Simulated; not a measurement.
# Scatterers in a linear Zr chain, part 2 of 5

Aim: how strongly do single defects scatter electrons in this chain?

DFT PBE, plane waves, PAW; relaxation of a chain's period (the session's first sound run).

So far. Step 2 (The relaxed wire): The cell's length comes to 2.539 Å with an absolute moment of 0.55 μB a cell. That is -22 % against the start, more than a small adjustment.

## 3. The perfect wire

This step: DFT PBE, plane waves, PAW; channels and complex bands of a perfect chain.

At the relaxed period the Bloch states of the perfect chain are found at each energy: those that move forward count the open channels, and those that decay describe how a disturbance dies away inside the wire itself. An energy step of 0.035 eV is under the 0.039 eV that the program asks for its thermal average at 300 K.

Input file input.yaml:

```yaml
crystal:
  lattice:
    - [7.5, 0.0, 0.0]
    - [0.0, 7.5, 0.0]
    - [0.0, 0.0, 2.5385322135]
  atoms:
    - { symbol: Zr, position: [0.5, 0.5, 0.0], spin: 0.55 }
magnetization:
  spin_polarized: true
kpoints:
  mp_grid: { grid: [1, 1, 32] }
scf:
  occupations: { method: fermi_dirac, width: 0.05 }
hamiltonian:
  xc: pbe
output:
  transmission:
    e_range: [-2, 2]
    de: 0.035
    kmesh: [1, 1]
    reduced_basis: true
    leads: [[0, 0]]
```

On the command line:

```bash
dft run input.yaml --threads 4 --pin off --max-ram 8192MiB --backend cpu --events-out ev --progress --plain --runs-dir out
```

Numbers of over 12 decimals in the logs are rounded to 6 here.

Log:

```text
[...]
Crystal: 1 atoms, lattice volume = 142.792 Å³
Basis set: ecut = 420 eV, 2809 PW (Γ)
Bands: 11, of which v1, the nominal top of the filled ones, is band 6 counted from 1 (5 counted from 0)
Symmetry: 16 space group operations
[...]
k-points: 17 of 32
[...]
Starting moments: Σ|m| = 0.55 μB on 1 of 1 site
[...]
SCF iter   1: F=—  HF=-4179.863802 eV  |F-HF|=—  |Δ(HF+E_count)|=         —  Δρ=1.74e-2 (↑1.47e-2 ↓1.74e-2)  dr2=2.83e0  dr2_m=9.41e-3  M=0.351 μB ∫|m|=0.351 μB  β_m=0.30  ethr=3.10e-3  ⟨swp⟩=6.1  Hψ=2374  notcnv=0
[...]
SCF iter  12: F=-4180.185729 eV  HF=-4180.185729 eV  |F-HF|=1.46e-11  |Δ(HF+E_count)|=   1.91e-9  Δρ=1.42e-7 (↑1.42e-7 ↓7.57e-8)  dr2=4.84e-11  dr2_m=8.02e-12  M=0.505 μB ∫|m|=0.505 μB  ethr=4.92e-12  ⟨swp⟩=3.2  Hψ=1455  notcnv=0
SCF 1 converged in 12 iterations: F = -4180.185729 eV  dr2 = 4.84e-11
[...]
the search or the solves at the SCF's close seem to have found levels that the self-consistency loop had missed (the run counts 2). By its estimate they hold under 1e-12 electrons; where the run keeps them, the occupations were computed again with them
transmission: 8 of 48 steps passed
transmission: 12 of 48 steps passed
[...]
transmission: 48 of 48 steps passed
SCF converged after 12 iterations
Magnetization: 0.5052 μB (6.2526 up, 5.7474 down)
Absolute magnetization: 0.5054 μB (∫|ρ↑−ρ↓|, with the PAW one-centre terms)
[...]
Per-site moments (μB) at R_I (Å): [(0.212986, 1.047145)]
Free energy (F): -4180.185729 eV
[...]
Internal energy: -4180.161891 eV  (E = F + TS)
E sigma→0 (E₀):  -4180.173810 eV
Entropy (-TS):   -0.023839 eV (-23.839 meV/atom)
Fermi energy:    -0.598629 eV
[...]
--- Band table (eV; the first three rows and the last of 34) ---
  k-point 0 ↑: bands = [... 2 lower, -28.2380, -25.9692, -3.1444, -1.9377, -0.8826, -0.6686, 0.8693, 0.8693, ... 1 higher]
  k-point 1 ↑: bands = [... 2 lower, -28.2341, -26.0048, -3.0784, -1.9047, -0.8670, -0.6534, 0.8621, 0.8621, ... 1 higher]
  k-point 2 ↑: bands = [... 2 lower, -28.2222, -26.1094, -2.8886, -1.8001, -0.8204, -0.6083, 0.8353, 0.8353, ... 1 higher]
  k-point 16 ↓: bands = [... 2 lower, -27.5345, -27.5345, -2.1582, -2.1582, 1.7245, 1.7861, 2.3323, 3.8399, ... 1 higher]
--- Transmission ---
  basis      : 497 plane waves across, 4 finite elements along
  points     : 1, standing for a mesh of 1 x 1
  filling    : by the input's occupations and mesh, since the crystals that have channels conduct as metals do. If one of these is a semiconductor, that mesh has misplaced its level
  energies   : 115 from -2.000000 to 1.990000 eV about the Fermi level, 0.035000 eV apart; the leads are filled to 0.000000 eV, and channels, transmission and decay are at -0.005000 eV
  crystal 0  : Zr1, at the sites [0, 0], period 2.5385 Å: whole cells are its period
    offset         : up to 0.0000 Å between an atom of the period and one for which it stands
    filled         : 2.6 meV under the level at which it is neutral
    channels       : 6.000000e0 up, 4.000000e0 down
    conductance    : 6.8455e14 S/m² at 300 K; may be off by some 0.0 % by where its bands' edges are placed, 0.1 % from the distance to neutral
```

Run time: 20 s. Hardware: 4 threads of Arm Neoverse V2, shared host; peak memory 0.59 GiB.

Numbers from this step:

| Quantity | Value |
| --- | --- |
| energy at zero smearing | -4180.1738 eV |
| total moment | 0.5052 μB |
| absolute moment | 0.5054 μB |
| channels at the energy nearest the Fermi level, spin up | 6 |
| channels at the energy nearest the Fermi level, spin down | 4 |
| conductance of the lead as this run defines it | 4.970 G₀ |
| band gap | 0 eV |

The open channels of the lead by energy, zero at the Fermi level:

```csv
energy (eV),spin up,spin down
-2.000,1,1
-1.790,1,1
-1.615,3,1
-1.405,3,3
-1.195,4,3
-0.985,4,4
-0.810,4,4
-0.600,4,4
-0.390,4,4
-0.215,5,4
-0.005,6,4
0.205,6,6
0.415,6,6
0.590,6,6
0.800,6,6
1.010,6,6
1.185,6,6
1.395,6,6
1.605,4,6
1.815,4,4
```

Spin up; the slowest values at each energy, most degenerate partners merged, listed up to 1.5 1/Å. The Im kz of the slowest decaying states by energy, zero at the Fermi level:

```csv
energy (eV),decay 1 (Å⁻¹),decay 2 (Å⁻¹),decay 3 (Å⁻¹),decay 4 (Å⁻¹)
-2.000,0.215,0.382,0.773,0.828
-1.790,0.0929,0.309,0.727,0.785
-1.615,0.236,0.686,0.746,1.05
-1.405,0.111,0.633,0.697,1.02
-1.195,0.574,0.643,0.995,1.12
-0.985,0.506,0.583,0.965,1.10
-0.810,0.441,0.527,0.939,1.07
-0.600,0.344,0.449,0.907,1.05
-0.390,0.201,0.351,0.873,1.02
-0.215,0.238,0.844,0.997,1.16
-0.005,0.807,0.968,1.14,1.28
0.205,0.767,0.938,1.11,1.26
0.415,0.724,0.908,1.08,1.24
0.590,0.685,0.881,1.06,1.22
0.800,0.634,0.849,1.03,1.20
1.010,0.574,0.814,1.000,1.17
1.185,0.513,0.785,0.974,1.15
1.395,0.404,0.748,0.943,1.13
1.605,0.280,0.709,0.910,1.10
1.815,0.315,0.667,0.876,1.08
```

Spin down; the slowest values at each energy, most degenerate partners merged, listed up to 1.5 1/Å. Table of Im kz of the slowest decaying states by energy, zero at the Fermi level:

| energy (eV) | decay 1 (Å⁻¹) | decay 2 (Å⁻¹) | decay 3 (Å⁻¹) | decay 4 (Å⁻¹) |
| --- | --- | --- | --- | --- |
| -2.0000 | 0.279 | 0.474 | 0.855 | 0.876 |
| -1.7550 | 0.187 | 0.403 | 0.808 | 0.830 |
| -1.5100 | 0.320 | 0.758 | 0.780 | 1.07 |
| -1.2650 | 0.216 | 0.704 | 0.726 | 1.03 |
| -0.9850 | 0.635 | 0.657 | 0.996 | 1.11 |
| -0.7400 | 0.567 | 0.589 | 0.961 | 1.08 |
| -0.4950 | 0.487 | 0.510 | 0.925 | 1.05 |
| -0.2500 | 0.388 | 0.414 | 0.886 | 1.02 |
| -0.0050 | 0.250 | 0.284 | 0.846 | 0.987 |
| 0.2400 | 0.803 | 0.953 | 1.13 | 1.27 |
| 0.4850 | 0.756 | 0.917 | 1.10 | 1.25 |
| 0.7650 | 0.698 | 0.875 | 1.06 | 1.22 |
| 1.0100 | 0.639 | 0.837 | 1.03 | 1.19 |
| 1.2550 | 0.570 | 0.796 | 0.993 | 1.16 |
| 1.5000 | 0.480 | 0.753 | 0.956 | 1.14 |
| 1.7450 | 0.235 | 0.708 | 0.918 | 1.11 |

By hand: the program gives 6.8455 × 10^14 S/m² over the cell's cross-section of 56.25 Å² = 5.625 × 10^-19 m², so one cell conducts 3.851 × 10^-4 S. Divided by G0 = 2e²/h = 7.748 × 10^-5 S this is 4.97 G0, a resistance of 2.60 kΩ.

At the computed energy nearest the Fermi level there are 6 spin-up and 4 spin-down channels, and the thermal average gives 4.97 G₀.

## 4. Relaxation of the scattering region, 13 atoms, defect S placed at the side, bridge site

This step: DFT PBE, plane waves, PAW; relaxation of a junction in a chain, ends held.

System of this step: linear Zr chain, S placed at the side, bridge site. The cell holds 13 atoms: 12 Zr and 1 S. Its edges and angles: a = 7.500 Å, b = 7.500 Å, c = 30.462 Å, α = 90.0°, β = 90.0°, γ = 90.0°. Regions: held atoms, 7 atoms (7 Zr); free atoms, 6 atoms (5 Zr and 1 S). Vacuum lies along a and b. The structure's axis is c.

6 atoms at the defect are free to relax, while 7 stay where the perfect chain has them, so that the ends still repeat as a lead.

Input file input.yaml:

```yaml
crystal:
  lattice:
    - [7.5, 0.0, 0.0]
    - [0.0, 7.5, 0.0]
    - [0.0, 0.0, 30.4623865615]
  atoms:
    - { symbol: Zr, position: [0.5, 0.5, 0.0], spin: 0.55 }
    - { symbol: Zr, position: [0.5, 0.5, 0.083333333], spin: 0.55 }
    - { symbol: Zr, position: [0.5, 0.5, 0.166666667], spin: 0.55 }
    - { symbol: Zr, position: [0.5, 0.5, 0.25], spin: 0.55 }
    - { symbol: Zr, position: [0.5, 0.5, 0.333333333], spin: 0.55 }
    - { symbol: Zr, position: [0.5, 0.5, 0.416666667], spin: 0.55 }
    - { symbol: Zr, position: [0.5, 0.5, 0.5], spin: 0.55 }
    - { symbol: Zr, position: [0.5, 0.5, 0.583333333], spin: 0.55 }
    - { symbol: Zr, position: [0.5, 0.5, 0.666666667], spin: 0.55 }
    - { symbol: Zr, position: [0.5, 0.5, 0.75], spin: 0.55 }
    - { symbol: Zr, position: [0.5, 0.5, 0.833333333], spin: 0.55 }
    - { symbol: Zr, position: [0.5, 0.5, 0.916666667], spin: 0.55 }
    - { symbol: S, position: [0.5, 0.789916455, 0.553426543] }
magnetization:
  spin_polarized: true
kpoints:
  mp_grid: { grid: [1, 1, 2] }
scf:
  occupations: { method: fermi_dirac, width: 0.05 }
hamiltonian:
  xc: pbe
relax:
  constraints: [{ sites: [0, 1, 2, 3, 9, 10, 11] }]
  f_tol: 0.03
  max_steps: 40
```

Log:

```text
[...]
Crystal: 13 atoms, lattice volume = 1713.509 Å³
Basis set: ecut = 420 eV, 33597 PW (Γ), exchange–correlation on 108×108×432 points (8 copies of the dense FFT grid, shifted against one another)
Bands: 94, of which v1, the nominal top of the filled ones, is band 75 counted from 1 (74 counted from 0)
Symmetry: 2 space group operations
[...]
k-points: 2
[...]
Starting moments: Σ|m| = 6.6 μB on 12 of 13 sites
[...]
SCF iter   1: F=—  HF=-51063.863488 eV  |F-HF|=—  |Δ(HF+E_count)|=         —  Δρ=1.71e-2 (↑1.53e-2 ↓1.71e-2)  dr2=3.97e1  dr2_m=6.59e-2  M=5.288 μB ∫|m|=5.334 μB  β_m=0.30  ethr=3.10e-3  ⟨swp⟩=6.8  Hψ=1326  notcnv=0
[...]
SCF iter  30: F=-51067.142616 eV  HF=-51067.142616 eV  |F-HF|=3.27e-7  |Δ(HF+E_count)|=   4.34e-6  Δρ=3.37e-6 (↑3.37e-6 ↓2.87e-6)  dr2=2.98e-7  dr2_m=1.27e-7  M=6.092 μB ∫|m|=6.171 μB  ethr=9.94e-10  ⟨swp⟩=4.0  Hψ=892  notcnv=0
SCF 1 converged in 30 iterations: F = -51067.142616 eV  dr2 = 2.98e-7
[...]
relax step   1: F+E_penalty+E_count = -51067.14261588 eV  Δ(F+E_penalty+E_count) = +0.000e0 eV  max|allowed force component| = 8.805e-1 eV/Å  Δτ_max = 0.0000 Å  (30 SCF iters, dr2 threshold 2.25e-5 eV, accepted)
[...]
Starting moments: Σ|m| = 6.6 μB on 12 of 13 sites; this step starts from the density that it was given
[...]
SCF iter  13: F=-51067.407647 eV  HF=-51067.407646 eV  |F-HF|=6.98e-7  |Δ(HF+E_count)|=   5.60e-6  Δρ=5.07e-6 (↑5.07e-6 ↓4.12e-6)  dr2=5.62e-7  dr2_m=2.88e-7  M=6.093 μB ∫|m|=6.209 μB  ethr=1.03e-9  ⟨swp⟩=1.0  Hψ=1137  notcnv=0
SCF 2 converged in 13 iterations: F = -51067.407647 eV  dr2 = 5.62e-7
[...]
relax step   2: F+E_penalty+E_count = -51067.40764693 eV  Δ(F+E_penalty+E_count) = -2.650e-1 eV  max|allowed force component| = 7.479e-1 eV/Å  Δτ_max = 0.1948 Å  (13 SCF iters, dr2 threshold 4.85e-5 eV, accepted)
[...]
SCF iter  12: F=-51067.570662 eV  HF=-51067.570662 eV  |F-HF|=2.72e-7  |Δ(HF+E_count)|=   2.76e-6  Δρ=4.03e-6 (↑4.03e-6 ↓3.06e-6)  dr2=9.06e-7  dr2_m=1.58e-7  M=5.255 μB ∫|m|=5.512 μB  ethr=5.87e-10  ⟨swp⟩=1.0  Hψ=1279  notcnv=0
SCF 3 converged in 12 iterations: F = -51067.570662 eV  dr2 = 9.06e-7
relax step   3: F+E_penalty+E_count = -51067.57066160 eV  Δ(F+E_penalty+E_count) = -1.630e-1 eV  max|allowed force component| = 4.298e-1 eV/Å  Δτ_max = 0.1920 Å  (12 SCF iters, dr2 threshold 3.50e-5 eV, accepted)
[... from here on, the SCF cycles and remarks between the steps are left out ...]
relax step   4: F+E_penalty+E_count = -51067.76284340 eV  Δ(F+E_penalty+E_count) = -1.922e-1 eV  max|allowed force component| = 5.282e-1 eV/Å  Δτ_max = 0.1976 Å  (14 SCF iters, dr2 threshold 6.10e-5 eV, accepted)
relax step   5: F+E_penalty+E_count = -51067.93399502 eV  Δ(F+E_penalty+E_count) = -1.712e-1 eV  max|allowed force component| = 5.563e-1 eV/Å  Δτ_max = 0.1989 Å  (13 SCF iters, dr2 threshold 9.21e-5 eV, accepted)
relax step   6: F+E_penalty+E_count = -51068.08555950 eV  Δ(F+E_penalty+E_count) = -1.516e-1 eV  max|allowed force component| = 5.838e-1 eV/Å  Δτ_max = 0.1936 Å  (15 SCF iters, dr2 threshold 1.00e-4 eV, accepted)
relax step   7: F+E_penalty+E_count = -51068.16308784 eV  Δ(F+E_penalty+E_count) = -7.753e-2 eV  max|allowed force component| = 6.823e-1 eV/Å  Δτ_max = 0.1947 Å  (62 SCF iters, dr2 threshold 1.00e-4 eV, accepted)
relax step   8: F+E_penalty+E_count = -51068.26779769 eV  Δ(F+E_penalty+E_count) = -1.047e-1 eV  max|allowed force component| = 7.660e-1 eV/Å  Δτ_max = 0.2000 Å  (12 SCF iters, dr2 threshold 1.00e-4 eV, accepted)
relax step   9: F+E_penalty+E_count = -51068.36445531 eV  Δ(F+E_penalty+E_count) = -9.666e-2 eV  max|allowed force component| = 6.764e-1 eV/Å  Δτ_max = 0.1910 Å  (12 SCF iters, dr2 threshold 1.00e-4 eV, accepted)
relax step  10: F+E_penalty+E_count = -51068.46584637 eV  Δ(F+E_penalty+E_count) = -1.014e-1 eV  max|allowed force component| = 3.409e-1 eV/Å  Δτ_max = 0.1937 Å  (12 SCF iters, dr2 threshold 1.00e-4 eV, accepted)
relax step  11: F+E_penalty+E_count = -51068.51466004 eV  Δ(F+E_penalty+E_count) = -4.881e-2 eV  max|allowed force component| = 2.557e-1 eV/Å  Δτ_max = 0.1914 Å  (15 SCF iters, dr2 threshold 2.95e-5 eV, accepted)
relax step  12: F+E_penalty+E_count = -51068.55011221 eV  Δ(F+E_penalty+E_count) = -3.545e-2 eV  max|allowed force component| = 3.780e-1 eV/Å  Δτ_max = 0.1692 Å  (16 SCF iters, dr2 threshold 1.66e-5 eV, accepted)
relax step  13: F+E_penalty+E_count = -51068.59292039 eV  Δ(F+E_penalty+E_count) = -4.281e-2 eV  max|allowed force component| = 1.675e-1 eV/Å  Δτ_max = 0.1656 Å  (14 SCF iters, dr2 threshold 8.04e-5 eV, accepted)
relax step  14: F+E_penalty+E_count = -51068.63376464 eV  Δ(F+E_penalty+E_count) = -4.084e-2 eV  max|allowed force component| = 1.658e-1 eV/Å  Δτ_max = 0.1985 Å  (15 SCF iters, dr2 threshold 5.51e-6 eV, accepted)
relax step  15: F+E_penalty+E_count = -51068.66817790 eV  Δ(F+E_penalty+E_count) = -3.441e-2 eV  max|allowed force component| = 3.037e-1 eV/Å  Δτ_max = 0.1976 Å  (17 SCF iters, dr2 threshold 5.40e-6 eV, accepted)
relax step  16: F+E_penalty+E_count = -51068.70926070 eV  Δ(F+E_penalty+E_count) = -4.108e-2 eV  max|allowed force component| = 3.086e-1 eV/Å  Δτ_max = 0.1937 Å  (15 SCF iters, dr2 threshold 9.04e-5 eV, accepted)
relax step  17: F+E_penalty+E_count = -51068.75907031 eV  Δ(F+E_penalty+E_count) = -4.981e-2 eV  max|allowed force component| = 1.666e-1 eV/Å  Δτ_max = 0.1935 Å  (18 SCF iters, dr2 threshold 9.53e-5 eV, accepted)
relax step  18: F+E_penalty+E_count = -51068.76963108 eV  Δ(F+E_penalty+E_count) = -1.056e-2 eV  max|allowed force component| = 4.674e-1 eV/Å  Δτ_max = 0.1941 Å  (19 SCF iters, dr2 threshold 8.08e-6 eV, accepted)
relax step  19: F+E_penalty+E_count = -51068.79884268 eV  Δ(F+E_penalty+E_count) = -2.921e-2 eV  max|allowed force component| = 9.195e-2 eV/Å  Δτ_max = 0.0886 Å  (10 SCF iters, dr2 threshold 6.36e-5 eV, accepted)
relax step  20: F+E_penalty+E_count = -51068.80376474 eV  Δ(F+E_penalty+E_count) = -4.922e-3 eV  max|allowed force component| = 3.365e-1 eV/Å  Δτ_max = 0.1621 Å  (29 SCF iters, accepted)
relax step  21: F+E_penalty+E_count = -51068.81962403 eV  Δ(F+E_penalty+E_count) = -1.586e-2 eV  max|allowed force component| = 1.593e-1 eV/Å  Δτ_max = 0.1971 Å  (28 SCF iters, dr2 threshold 7.08e-6 eV, accepted)
relax step  22: F+E_penalty+E_count = -51068.82689561 eV  Δ(F+E_penalty+E_count) = -7.272e-3 eV  max|allowed force component| = 1.080e-1 eV/Å  Δτ_max = 0.1925 Å  (18 SCF iters, dr2 threshold 5.69e-6 eV, accepted)
relax step  23: F+E_penalty+E_count = -51068.83363899 eV  Δ(F+E_penalty+E_count) = -6.743e-3 eV  max|allowed force component| = 1.016e-1 eV/Å  Δτ_max = 0.2000 Å  (15 SCF iters, dr2 threshold 2.61e-6 eV, accepted)
relax step  24: F+E_penalty+E_count = -51068.83581984 eV  Δ(F+E_penalty+E_count) = -2.181e-3 eV  max|allowed force component| = 3.908e-2 eV/Å  Δτ_max = 0.0703 Å  (11 SCF iters, dr2 threshold 4.75e-6 eV, accepted)
SCF iter   1: F=—  HF=-51068.834200 eV  |F-HF|=—  |Δ(HF+E_count)|=         —  Δρ=4.66e-4 (↑4.66e-4 ↓4.39e-4)  dr2=1.81e-2  dr2_m=5.12e-4  M=3.906 μB ∫|m|=5.596 μB  β_m=0.65  ethr=1.15e-4  ⟨swp⟩=3.8  Hψ=831  notcnv=0
[...]
SCF iter  18: F=-51068.836156 eV  HF=-51068.836156 eV  |F-HF|=6.88e-9  |Δ(HF+E_count)|=   8.00e-9  Δρ=2.64e-7 (↑2.64e-7 ↓2.42e-7)  dr2=9.42e-9  dr2_m=5.49e-10  M=3.906 μB ∫|m|=5.627 μB  ethr=2.27e-11  ⟨swp⟩=2.0  Hψ=1199  notcnv=0
[...]
SCF 25 converged in 18 iterations: F = -51068.836156 eV  dr2 = 9.42e-9
relax step  25: F+E_penalty+E_count = -51068.83615627 eV  Δ(F+E_penalty+E_count) = -3.364e-4 eV  max|allowed force component| = 7.753e-3 eV/Å  Δτ_max = 0.0324 Å  (18 SCF iters, accepted)
NSCF: frozen V_eff on 2 k-points
the band table was solved once a step of the walk had ended and its energy, with any forces and stress, was formed, with the checks that follow a solve (1693 applications of the Hamiltonian). They found nothing against the state; the energy, forces and stress were not computed again (output.eigenvalues in the input reference)
an SCF from ferrimagnetic starting moments (0.55, 0.55, 0.55, 0.55, 0.55, 0.55, 0.55, 0.55, 0.55, -0.76, 0.55, 0.55, 0.00 Bohr magnetons, atom by atom) was not made, so that it is not known whether that order lies lower: the deck asks for what bars it, or types moments that do (magnetization.spin_polarized, in the input reference, names some of the keys), or the run goes by scf.lower_state_search: light, the default, which as a rule tries one only behind a close that has lost an order of both signs, or on which an open d or half-filled 4f shell of a PAW file has lost a moment that was set nearer to Hund's than to what is left; [rest of the remark cut]
SCF converged after 18 iterations
Magnetization: 3.9064 μB (76.9532 up, 73.0468 down)
Absolute magnetization: 5.6505 μB (∫|ρ↑−ρ↓|, with the PAW one-centre terms)
[...]
Per-site moments (μB) at R_I (Å): [(0.175722, 1.047145), (0.229273, 1.047145), (0.148947, 1.047145), (0.119734, 1.047145), (0.00266353, 0.956267), (-0.086583, 0.956267), (-0.125056, 1.030687), (0.091295, 0.989570), (0.150738, 0.989570), (0.594707, 1.047145), (0.107962, 1.047145), (0.287803, 1.047145), (-0.00306334, 0.995029)]
Free energy (F): -51068.836156 eV
[...]
Internal energy: -51068.667826 eV  (E = F + TS)
E sigma→0 (E₀):  -51068.751991 eV
Entropy (-TS):   -0.168330 eV (-12.948 meV/atom)
Fermi energy:    -0.433987 eV
[...]
--- Forces (eV/Å), atoms counted from 1 ---
  atom   1  Zr     0.00000000     0.01692008     0.23698079
  atom   2  Zr     0.00000000    -0.01710584    -0.86708408
  atom   3  Zr     0.00000000     0.02639934     1.87000636
  atom   4  Zr     0.00000000     0.01420842    -0.74479609
  atom   5  Zr     0.00000000     0.00162827     0.00561043
  atom   6  Zr     0.00000000     0.00212559    -0.00009490
  atom   7  Zr     0.00000000    -0.00373718     0.00124959
  atom   8  Zr     0.00000000    -0.00289311     0.00058846
  atom   9  Zr     0.00000000     0.00455803    -0.00775324
  atom  10  Zr     0.00000000    -0.02785690     0.77479445
  atom  11  Zr     0.00000000     0.00413971    -1.71025377
  atom  12  Zr     0.00000000    -0.01540695     0.44117420
  atom  13  S      0.00000000    -0.00300135    -0.00039980
  max |Σ_I F_I| component: 2.24e-5 eV/Å
--- Band table (eV) ---
  k-point 0 ↑: bands = [... 71 lower, -0.7827, -0.7107, -0.6876, -0.6217, -0.5105, -0.4781, -0.4088, -0.3378, ... 15 higher]
  k-point 1 ↑: bands = [... 71 lower, -0.8086, -0.7445, -0.7000, -0.6171, -0.5102, -0.4367, -0.3499, -0.3280, ... 15 higher]
  k-point 0 ↓: bands = [... 71 lower, -0.6863, -0.6030, -0.3135, -0.2408, -0.1975, -0.1558, -0.0950, -0.0832, ... 15 higher]
  k-point 1 ↓: bands = [... 71 lower, -0.7527, -0.6290, -0.2451, -0.1971, -0.1738, -0.1443, -0.0951, -0.0924, ... 15 higher]
--- Relaxed structure (25 steps of the walk, 25 accepted, 0 SCFs on fresh bases) ---
  F+E_penalty+E_count = -51068.83615627 eV   max|allowed force component| = 7.753e-3 eV/Å
  atoms:
    - { symbol: Zr, position: [0.5, 0.5, 0.0] }
    - { symbol: Zr, position: [0.5, 0.5, 0.083333333] }
    - { symbol: Zr, position: [0.5, 0.5, 0.166666667] }
    - { symbol: Zr, position: [0.5, 0.5, 0.25] }
    - { symbol: Zr, position: [0.5, 0.566501, 0.353913] }
    - { symbol: Zr, position: [0.5, 0.716508, 0.420452] }
    - { symbol: Zr, position: [0.5, 0.467353, 0.474902] }
    - { symbol: Zr, position: [0.5, 0.291274, 0.556726] }
    - { symbol: Zr, position: [0.5, 0.447989, 0.625377] }
    - { symbol: Zr, position: [0.5, 0.5, 0.75] }
    - { symbol: Zr, position: [0.5, 0.5, 0.833333333] }
    - { symbol: Zr, position: [0.5, 0.5, 0.916666667] }
    - { symbol: S, position: [0.5, 0.612021, 0.550876] }
```

Run time: 14 min. Hardware: 4 threads; peak memory 3.8 GiB.

Relaxation path (22 of 25):

| step | energy less that of the first step (eV) | largest force component (eV/Å) |
| --- | --- | --- |
| 1 | 0.0000 | 0.8805 |
| 2 | -0.2650 | 0.7479 |
| 3 | -0.4280 | 0.4298 |
| 4 | -0.6202 | 0.5282 |
| 6 | -0.9429 | 0.5838 |
| 7 | -1.0205 | 0.6823 |
| 8 | -1.1252 | 0.7660 |
| 9 | -1.2218 | 0.6764 |
| 10 | -1.3232 | 0.3409 |
| 11 | -1.3720 | 0.2556 |
| 12 | -1.4075 | 0.3780 |
| 14 | -1.4911 | 0.1658 |
| 15 | -1.5256 | 0.3037 |
| 16 | -1.5666 | 0.3086 |
| 17 | -1.6165 | 0.1666 |
| 18 | -1.6270 | 0.4674 |
| 19 | -1.6562 | 0.0920 |
| 20 | -1.6611 | 0.3365 |
| 22 | -1.6843 | 0.1080 |
| 23 | -1.6910 | 0.1016 |
| 24 | -1.6932 | 0.0391 |
| 25 | -1.6935 | 0.0078 |

Forces are held to the 2 operations that the run works with; a distortion that breaks them can't arise in this run.

The atoms that moved most (Å):

| atom | dx | dy | dz | length |
| --- | --- | --- | --- | --- |
| Zr8 | 0.000 | -1.565 | -0.811 | 1.763 |
| Zr6 | 0.000 | 1.624 | 0.115 | 1.628 |
| S13 | 0.000 | -1.334 | -0.078 | 1.336 |
| Zr9 | 0.000 | -0.390 | -1.258 | 1.317 |
| Zr7 | 0.000 | -0.245 | -0.765 | 0.803 |
| Zr5 | 0.000 | 0.499 | 0.627 | 0.801 |

Numbers from this step:

```
energy at zero smearing : -51068.7520 eV
total moment            : 3.906 μB
absolute moment         : 5.651 μB
```

(Continued in part 3 of 5.)

[Logs are printed without paths, hosts, clocks, repeated set-up lines and the standing remarks that a program may print on its own settings, such as how far it seeks lower states.]

[Hosts, paths, dates, database ids (printed as entryN), source tags and the programs' standing remarks are cut or masked in the printed files.]
